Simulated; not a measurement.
# Superlattices: ScAlN2 by DFT and G0W0, part 2 of 2

Wanted: a short ladder of methods on each member of a series (ScAlN2; superlattices).

PBEsol, HSE06 and G0W0, plane waves, PAW. Known limits of the many-body steps: not at the basis limit.

So far. Step 9 (ScAlN2, (AlN)3(ScN)3 along [0001]: G0W0): The gap on the mesh goes from 2.83 eV to 4.26 eV, a correction of +1.43 eV, though a band edge has moved to another state. Step 10 (ScAlN2, (AlN)3(ScN)3 along [0001]: HSE06): The gap stands +1.31 eV against PBEsol.

The structure was built from a prototype and need not be the compound's stable phase.

### Step 11. ScAlN2, (AlN)4(ScN)4 along [0001]: PBEsol

This step: DFT, PBEsol, plane waves, PAW; PAW set soft_1.

Contents of input.yaml:

```yaml
crystal:
  lattice:
    - [3.2931724704, 0.0, 0.0]
    - [-1.6465862352, 2.8519710184, 0.0]
    - [0.0, 0.0, 20.8458523478]
  atoms:
    - { symbol: Al, position: [0.3333333333, 0.6666666667, 0.0172611297] }
    - { symbol: "N", position: [0.3333333333, 0.6666666667, 0.1082969347] }
    - { symbol: Al, position: [0.6666666667, 0.3333333333, 0.1321183464] }
    - { symbol: "N", position: [0.6666666667, 0.3333333333, 0.2233380268] }
    - { symbol: Al, position: [0.3333333333, 0.6666666667, 0.2474822213] }
    - { symbol: "N", position: [0.3333333333, 0.6666666667, 0.3386410412] }
    - { symbol: Al, position: [0.6666666667, 0.3333333333, 0.3624416867] }
    - { symbol: "N", position: [0.6666666667, 0.3333333333, 0.4526858974] }
    - { symbol: Sc, position: [0.3333333333, 0.6666666667, 0.4845976278] }
    - { symbol: "N", position: [0.3333333333, 0.6666666667, 0.5859412551] }
    - { symbol: Sc, position: [0.6666666667, 0.3333333333, 0.6197861505] }
    - { symbol: "N", position: [0.6666666667, 0.3333333333, 0.7210308665] }
    - { symbol: Sc, position: [0.3333333333, 0.6666666667, 0.7548248737] }
    - { symbol: "N", position: [0.3333333333, 0.6666666667, 0.8561003852] }
    - { symbol: Sc, position: [0.6666666667, 0.3333333333, 0.8900641161] }
    - { symbol: "N", position: [0.6666666667, 0.3333333333, 0.9924696415] }
kpoints:
  mp_grid: { grid: [12, 12, 2] }
  band_path:
    path:
      - [[0.0, 0.0, 0.0], [0.5, 0.0, 0.0], [0.33333333, 0.33333333, 0.0], [0.0, 0.0, 0.0], [0.0, 0.0, 0.5], [0.5, 0.0, 0.5], [0.33333333, 0.33333333, 0.5], [0.0, 0.0, 0.5]]
      - [[0.5, 0.0, 0.5], [0.5, 0.0, 0.0]]
      - [[0.33333333, 0.33333333, 0.5], [0.33333333, 0.33333333, 0.0]]
    npoints: 10
hamiltonian:
  xc: pbesol
  pseudopotentials: { kind: paw, paw: { folder: soft_1 }, xc_functional: pbe }
scf:
  occupations: { method: fermi_dirac, width: 0.02 }
  n_extra_bands: 9
output:
  eigenvalues: true
  forces: true
  stress: true
  write_density: true
  write_potential: true
  elf: true
  volumetric_format: npy
```

Run with:

```sh
dft run input.yaml --threads 8 --pin off --max-ram 17510MiB --backend cpu --events-out ev --progress --plain --runs-dir out
```

The job ended after 26 s (8 threads of Arm Neoverse N1, shared host; peak memory 1.3 GiB; 3.4 min of CPU time).

This step gave:

* pressure: 0.002143 GPa
* gap: 2.638 eV
* valence top at: K
* conduction bottom at: H
* least direct gap: 2.638 eV

The gap is direct, at (0.333, 0.333, 0.000).

The cell holds 16 atoms: 4 Al, 8 N and 4 Sc. Cell: a = 3.293 Å, b = 3.293 Å, c = 20.846 Å, α = 90.0°, β = 90.0°, γ = 120.0°. It derives from AlN. Regions: AlN, 8 atoms (4 Al and 4 N); ScN, 8 atoms (4 Sc and 4 N). The structure's axis is c.

The structure was relaxed with PBEsol.

### Step 12. ScAlN2, (AlN)4(ScN)4 along [0001]: HSE06

This step: DFT, HSE06, plane waves, PAW; PAW set soft_1.

input.yaml, as its differences from that of step 11:

```diff
@@ -23,14 +23,17 @@
 kpoints:
-  mp_grid: { grid: [12, 12, 2] }
+  mp_grid: { grid: [6, 6, 2] }
   band_path:
     path:
-      - [[0.0, 0.0, 0.0], [0.5, 0.0, 0.0], [0.33333333, 0.33333333, 0.0], [0.0, 0.0, 0.0], [0.0, 0.0, 0.5], [0.5, 0.0, 0.5], [0.33333333, 0.33333333, 0.5], [0.0, 0.0, 0.5]]
-      - [[0.5, 0.0, 0.5], [0.5, 0.0, 0.0]]
-      - [[0.33333333, 0.33333333, 0.5], [0.33333333, 0.33333333, 0.0]]
-    npoints: 10
+      - [0.0, 0.0, 0.0]
+      - [0.5, 0.0, 0.0]
+      - [0.33333333, 0.33333333, 0.0]
+      - [0.0, 0.0, 0.5]
+      - [0.5, 0.0, 0.5]
+      - [0.33333333, 0.33333333, 0.5]
+    npoints: 1
 hamiltonian:
-  xc: pbesol
-  pseudopotentials: { kind: paw, paw: { folder: soft_1 }, xc_functional: pbe }
+  xc: hse06
+  pseudopotentials: { kind: paw, paw: { folder: soft_1 } }
 scf:
-  occupations: { method: fermi_dirac, width: 0.02 }
+  occupations: { method: fixed }
   n_extra_bands: 9
@@ -38,7 +41 @@
   eigenvalues: true
-  forces: true
-  stress: true
-  write_density: true
-  write_potential: true
-  elf: true
-  volumetric_format: npy
```

Run time: 3.6 min. Hardware: 8 threads; peak memory 5 GiB.

Numbers from this step:

| Item | Value |
| --- | --- |
| gap | 3.905 eV |
| valence top at | K |
| conduction bottom at | K |
| least direct gap | 3.905 eV |

The gap stands +1.27 eV against PBEsol, and the conduction bottom moves to (0.333, 0.333, 0.000).

### Step 13. The series together

Gaps in eV; G0W0 is the gap on the mesh, lowered by the amount that the mesh misses the start's edges, a rough step that assumes the same correction there; * marks bindings not settled in the k mesh.

| member | atoms | space group | PBEsol | HSE06 | spin-orbit change | G0W0 | exciton binding | GW time |
| --- | --- | --- | --- | --- | --- | --- | --- | --- |
| ScAlN2, (AlN)1(ScN)1 along [0001] | 4 | P3m1 | 3.26 | 4.55 | - | 4.17 | - | 79 s |
| ScAlN2, (AlN)2(ScN)2 along [0001] | 8 | P3m1 | 3.08 | 4.42 | - | 4.45 | - | 2.9 min |
| ScAlN2, (AlN)3(ScN)3 along [0001] | 12 | P3m1 | 2.83 | 4.13 | - | 4.26 | - | 13 min |
| ScAlN2, (AlN)4(ScN)4 along [0001] | 16 | P3m1 | 2.64 | 3.91 | - | - | - | - |

Where the band-edge states of (AlN)1(ScN)1 along [0001] lie (the cut between layers is rough, so equal layers can differ by a few per cent):

Share of the window's density in each layer, cut midway between layers. Edge layer shares, by row:

```
         states  window from the valence top (eV)    AlN    ScN
   valence edge                        -0.08 to 0  0.627  0.373
conduction edge                      3.21 to 3.34  0.277  0.723
```

Where the band-edge states of (AlN)2(ScN)2 along [0001] lie (the cut between layers is rough, so equal layers can differ by a few per cent):

Share of the window's density in each layer, cut midway between layers. Edge layer shares, by row:

```csv
states,window from the valence top (eV),AlN,ScN
valence edge,-0.08 to 0,0.674,0.326
conduction edge,3.03 to 3.16,0.06,0.94
```

Where the band-edge states of (AlN)3(ScN)3 along [0001] lie (the cut between layers is rough, so equal layers can differ by a few per cent):

Share of the window's density in each layer, cut midway between layers. Edge layer shares, by row:

| states | window from the valence top (eV) | AlN | ScN |
| --- | --- | --- | --- |
| valence edge | -0.08 to 0 | 0.758 | 0.242 |
| conduction edge | 2.78 to 2.91 | 0.068 | 0.932 |

Where the band-edge states of (AlN)4(ScN)4 along [0001] lie (the cut between layers is rough, so equal layers can differ by a few per cent):

Share of the window's density in each layer, cut midway between layers. Edge layer shares, by row:

```
         states  window from the valence top (eV)    AlN    ScN
   valence edge                        -0.08 to 0  0.752  0.248
conduction edge                      2.59 to 2.72  0.041  0.959
```

### Step 14. What came out

| Item | Value |
| --- | --- |
| ScAlN2, (AlN)1(ScN)1 along [0001] | PBEsol 3.26, HSE06 4.55, G0W0 4.17 eV |
| ScAlN2, (AlN)2(ScN)2 along [0001] | PBEsol 3.08, HSE06 4.42, G0W0 4.45 eV |
| ScAlN2, (AlN)3(ScN)3 along [0001] | PBEsol 2.83, HSE06 4.13, G0W0 4.26 eV |
| ScAlN2, (AlN)4(ScN)4 along [0001] | PBEsol 2.64, HSE06 3.91 eV |

G0W0 lies −0.38 to +0.13 eV from HSE06 over the members. The G0W0 correction on the mesh lies between +0.91 and +1.43 eV, so a single rigid shift would not do. No sound G0W0 result stands for (AlN)4(ScN)4 along [0001]: the run was not made, did not end or was set aside. The structures are generated and relaxed with symmetry kept; the mixed members are model cells. Bands and cutoff are finite, so the gap is not at the basis limit. The miss can reach some tenths of an eV and take either sign; the mesh is an error of its own.

[Paths, hosts, dates, memory and timing lines, banners, echoed tables and standing remarks are left out of the program output.]

[Logs are printed without paths, hosts, clocks, repeated set-up lines and the standing remarks that a program may print on its own settings, such as how far it seeks lower states.]

[Runs of the session that timed out or met a known fault of the program may be left out.]

[Cells called generated may have been cut or substituted from an entry of the Crystallography Open Database or the Materials Project.]

[Hosts, paths, dates, database ids (printed as entryN), source tags and the programs' standing remarks are cut or masked in the printed files.]
